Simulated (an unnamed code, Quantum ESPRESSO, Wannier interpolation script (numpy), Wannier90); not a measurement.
# Spin Hall response of free-standing triangular V monolayer, spacing 2.68 A

Aim: the intrinsic spin Hall conductivity of free-standing triangular V monolayer, spacing 2.68 A and its change with filling.

Main program and level: unnamed code; PBE, plane waves, spinors with spin–orbit coupling; Wannier interpolation.

Report form: the programs' logs are mostly left out.

### Step 1. Set-up

The cell holds 1 atom: 1 V. Cell: a = 2.680 Å, b = 2.680 Å, c = 14.000 Å, α = 90.0°, β = 90.0°, γ = 120.0°. model lattice. Vacuum lies along c.

 

### Step 2. Self-consistent run

Anomalous and spin Hall currents need spin–orbit coupling here, so the states are spinors from the start. The run fixes the density and the energy scale for the windows of the Wannier step. With the coupling on, the direction of the moments lowers the symmetry and decides which components may be finite. A path through the zone is solved too, as a test for the model.

Starting order: parallel moments, majority spin along (0.00, 0.00, 1.00).

input.yaml reads:

```yaml
crystal:
  lattice:
    - [2.68, 0.0, 0.0]
    - [-1.34, 2.320948, 0.0]
    - [0.0, 0.0, 14.0]
  atoms:
    - { symbol: V, position: [0.0, 0.0, 0.5], spin: 1.5, spin_axis: [0.0, 0.0, 1.0] }
kpoints:
  mp_grid: { grid: [9, 9, 1] }
  band_path:
    path:
      - [0.0, 0.0, 0.0]
      - [0.5000000066, -8.8e-09, 0.0]
      - [0.3333333378, 0.3333333201, 0.0]
      - [0.0, 0.0, 0.0]
    npoints: 15
scf:
  occupations: { method: fermi_dirac, width: 0.05 }
  n_extra_bands: 15
  max_iter: 120
hamiltonian:
  xc: pbe
  pseudopotentials: { kind: nc_fr }
magnetization:
  noncollinear: true
  spin_orbit: true
basis:
  ecutwfc: 910.0
output:
  write_bands: true
  eigenvalues: true
checkpoint:
  write: ck
```

Command:

```
dft run input.yaml --threads 2 --pin off --max-ram 6144MiB --backend cpu --events-out ev --progress --plain --runs-dir out
```

It took 43 s on 2 threads of Arm Neoverse V2, shared host; peak memory 0.63 GiB.

Read from the output:

| Item | Value |
| --- | --- |
| Fermi energy | -1.140 eV |
| magnetization | 0 μB |

The spin moment about the atom, smooth weight 0.5 Å wide vanishes on all atoms.

The moments are lost.

The cutoff lies under the one recommended for these potentials, to save time; total energies need not be converged at it.

### Step 3. Overlaps and projections

The dense sums are done on a tight-binding model made from this coarse mesh. The frozen window covers the Fermi energy, where the model has to be best; the outer window reaches high to give the trial orbitals states to project on.

Trial orbitals: V 4s, V 4p and V 3d (18 spinor functions). The windows are counted from the Fermi energy of the run before: outer to 38.0 eV above it, frozen to 3.0 eV.

input.yaml, the sections that differ from step 2:

```yaml
kpoints:
  mp_grid: { grid: [9, 9, 1] }
checkpoint:
  read: ck
  post_process_only: true
output:
  wannier:
    kmesh: [6, 6, 1]
    projections:
      - { species: V, l: s, shell: 4 }
      - { species: V, l: p, shell: 4 }
      - { species: V, l: d, shell: 3 }
    seedname: w
    disentanglement: { window: [-5.76, 36.86], frozen_window: [-5.76, 1.86] }
# crystal, scf, hamiltonian, magnetization, basis: as in step 2
```

Wall time 2 min (2 threads); peak memory 1.1 GiB.

The run warns that some states missed the solver's threshold; the test on the path below shows whether that reached the model.

The run wrote the overlaps, projections and energies for the next step.

### Step 4. Interpolation on dense meshes

Now the model is summed over the zone. Several meshes show the convergence; the finer ones use the symmetry of the state to skip equivalent points.

A script picks the subspace from the projections, lowers the spread by a short descent, and takes spin and orbital operators from the orthonormalised projections. Pairs of states closer than 0.02 eV are damped in the spin and orbital sums (the key broadening serves the optics alone). Meshes are rounded to multiples of the Wannier mesh, and the results are averaged over the point group, which imposes its zeros and equalities. The tops of the windows are set anew from the energies on the Wannier mesh. The cell holds 14.0 Å along the normal, vacuum included. Logs give S/cm of that cell; tables and results give the sheet's conductance, and components with a current or field along the normal have no meaning. The axis is that of the majority spin, which the programs print as a positive magnetization.

berry.in reads:

```
seed = w
model = projections
fermi_energy = -1.14014
temperature = 300
threads = 2
electrons = 5
meshes = 72 72 1  150 150 1  228 228 1
reduce_mesh = true
outer_window = -5.76 36.36
frozen_window = -5.76 1.86
subspace_iterations = 15
spread_steps = 150
start = atomic
broadening = 0.2
bands_file = bands.tsv
path = 0 0 0  0.50000001 -8.8e-09 0  0.33333334 0.33333332 0  0 0 0
check_window = 1.5
```

Command:

```
python berry.py berry.in
```

It took 8.5 s on 2 threads; peak memory 0.38 GiB; 12 s of CPU time.

The model follows the run's bands within 1.5 eV of the Fermi energy to 19 meV r.m.s. and 69 meV at worst, inside the 50 and 400 meV that were set as limits.

Wannier model against the run's bands. Electronic bands along the path, in eV, zero at the Fermi level of the self-consistent run; # counts the bands kept:

```
          point     #1     #2     #3     #4     #5     #6     #7     #8
              Γ  -4.47  -4.47  -0.66  -0.66   0.31   0.31   0.46   0.46
0.47 of the way  -2.85  -2.83  -0.51  -0.51  -0.29  -0.29   0.15   0.16
              M  -2.23  -2.23  -1.15  -1.15   1.13   1.13   1.50   1.50
0.47 of the way  -1.67  -1.67  -0.95  -0.95   0.94   0.95   1.01   1.04
              K  -0.36  -0.36  -0.35  -0.35  -0.15  -0.15  -0.13  -0.13
0.47 of the way  -1.75  -1.75  -0.66  -0.66  -0.62  -0.62   0.46   0.46
              Γ  -4.47  -4.47  -0.66  -0.66   0.31   0.31   0.46   0.46
```

The same for DFT:

```
point     #1     #2     #3     #4     #5     #6     #7     #8
    Γ  -4.47  -4.47  -0.66  -0.66   0.31   0.31   0.46   0.46
    M  -2.23  -2.23  -1.15  -1.15   1.13   1.13   1.50   1.50
    K  -0.36  -0.36  -0.35  -0.35  -0.15  -0.15  -0.13  -0.13
    Γ  -4.47  -4.47  -0.66  -0.66   0.31   0.31   0.46   0.46
```

On the meshes from coarse to fine the spin Hall component z:xy at 300 K reads -0.189, -0.182 and -0.179 (hbar/e) e²/h. The last step changes it by about 2 %, so at the Fermi energy the sum has settled for this model.

T = 300 K, mesh [228, 228, 1]. Spin Hall conductivity, z:xy against shift of the Fermi energy, zero at the neutral filling:

shift of the Fermi energy (eV), spin Hall conductivity, z:xy ((hbar/e) e²/h) and a bar from the least value:
```
    -1.50      0.004 ######################
    -1.35      0.003 ######################
    -1.20     -0.009 ######################
    -1.05     -0.043 #####################
    -0.95     -0.128 ##################
    -0.80     -0.266 ##############
    -0.65      0.226 #############################
    -0.50      0.010 ######################
    -0.35      0.109 #########################
    -0.20     -0.081 ####################
    -0.05     -0.334 ############
     0.00     -0.179 #################
     0.05     -0.126 ##################
     0.20     -0.113 ###################
     0.35     -0.204 ################
     0.50     -0.735 
     0.65     -0.227 ###############
     0.80     -0.182 #################
     0.95      0.065 ########################
     1.05      0.261 ##############################
     1.20      0.162 ###########################
     1.35     -0.100 ###################
     1.50     -0.146 ##################
```

The orbital current is built from atom-centred L of all projected shells; its size, and at times its sign, hang on that choice and on the model.

T = 300 K, mesh [228, 228, 1]. Table of orbital Hall conductivity, z:xy by shift of the Fermi energy, zero at the neutral filling:

```
shift of the Fermi energy (eV)  orbital Hall conductivity, z:xy ((hbar/e) e²/h)
                         -1.50                                             1.42
                         -1.35                                             1.59
                         -1.20                                             1.76
                         -1.05                                             1.95
                         -0.95                                             2.09
                         -0.80                                             1.85
                         -0.65                                             1.96
                         -0.50                                             2.28
                         -0.35                                             2.60
                         -0.20                                             4.43
                         -0.05                                             5.36
                          0.00                                             4.97
                          0.05                                             4.56
                          0.20                                             4.41
                          0.35                                             4.80
                          0.50                                             5.13
                          0.65                                             5.37
                          0.80                                             5.88
                          0.95                                             6.68
                          1.05                                             6.19
                          1.20                                             4.82
                          1.35                                             5.04
                          1.50                                             4.99
```

### Step 5. Another try

One choice of the model is changed to see whether the results hang on it: a long subspace iteration.

Changes to berry.in since step 4:

```diff
@@ -6,3 +6,3 @@
 electrons = 5
-meshes = 72 72 1  150 150 1  228 228 1
+meshes = 72 72 1  150 150 1
 reduce_mesh = true
@@ -10,3 +10,2 @@
 frozen_window = -5.76 1.86
-subspace_iterations = 15
 spread_steps = 150
@@ -14,2 +13,3 @@
 broadening = 0.2
+subspace_iterations = 120
 bands_file = bands.tsv
```

Command:

```
python berry.py berry.in
```

Elapsed: 16 s, on 2 threads; peak memory 0.38 GiB; 18 s of CPU time.

This step gave:

```
gauge-invariant spread                             : 15.82 Å²
miss along the path near the Fermi energy, r.m.s.  : 0.02116 eV
miss along the path near the Fermi energy, largest : 0.08741 eV
total spread                                       : 21.04 Å²
```

On the same mesh the spin Hall value goes from -0.182 to -0.18 (hbar/e) e²/h, a change of 1.2 %, so on this mesh it hardly hangs on this choice.

### Step 6. Another try

One choice of the model is changed to see whether the results hang on it: neither subspace iterations nor spread descent (projections alone).

Changes to berry.in since step 5:

```diff
@@ -10,6 +10,6 @@
 frozen_window = -5.76 1.86
-spread_steps = 150
 start = atomic
 broadening = 0.2
-subspace_iterations = 120
+spread_steps = 0
+subspace_iterations = 0
 bands_file = bands.tsv
```

Command:

```
python berry.py berry.in
```

Elapsed: 4 s, on 2 threads; peak memory 0.38 GiB; 6 s of CPU time.

Read from the output:

```yaml
gauge_invariant_spread: 23.96 Å²
miss_along_the_path_near_the_fermi_energy_r_m_s: 0.1042 eV
miss_along_the_path_near_the_fermi_energy_largest: 0.5647 eV
total_spread: 36.35 Å²
```

The miss along the path goes from 19 to 104 meV r.m.s. That is beyond the limits, so its sums don't count.

### Step 7. A check by hand

The log gives -49.5 (ħ/e) × S/cm for a cell 14.00 Å high. A sheet's conductance is that value times the height: -49.5 S/cm × 14.00×10⁻⁸ cm = -0.693×10⁻⁵ S. One quantum is e²/h = 3.874×10⁻⁵ S, so the sheet carries -0.179 (ħ/e) × e²/h, whatever the vacuum.

### Step 8. What came out

```
state                                                                           : non-magnetic
spin Hall conductivity z:xy (spin:current,field) at 300 K                       : -0.179 (hbar/e) e²/h
orbital Hall conductivity z:xy at 300 K, atom-centred L of all projected shells : 4.97 (hbar/e) e²/h
Wannier functions                                                               : 18, miss along the path 19 meV r.m.s. near the Fermi energy
```

**Reading.** The spin Hall conductivity z:xy is -0.179 (hbar/e) e²/h. Within ±1.0 eV this spin Hall component is largest in size, about -0.73, with the Fermi energy shifted by 0.50 eV, and it changes sign in that range; away from zero shift the mesh wasn't checked. Only the intrinsic part is computed; wherever there are carriers, scattering adds side-jump and skew parts of either sign. The typed moments were lost or fell under 0.15 μB, so the values are those of a state taken as non-magnetic. The atoms were not relaxed.

[Logs and program files are shortened in this print: banners, set-up blocks, solver, clock and traceback lines can be left out without a mark of their own.]

[Logs are printed without paths, hosts, clocks, repeated set-up lines and the standing remarks that a program may print on its own settings, such as how far it seeks lower states.]

[Hosts, paths, dates, database ids (printed as entryN), source tags and the programs' standing remarks are cut or masked in the printed files.]

[Where a cell is said to come from a database of computed structures, the database is the Materials Project.]

[Lattice constants of own cells that a recipe calls measured were typed without a cited source.]

[This study's Quantum ESPRESSO runs used version 7.5.]
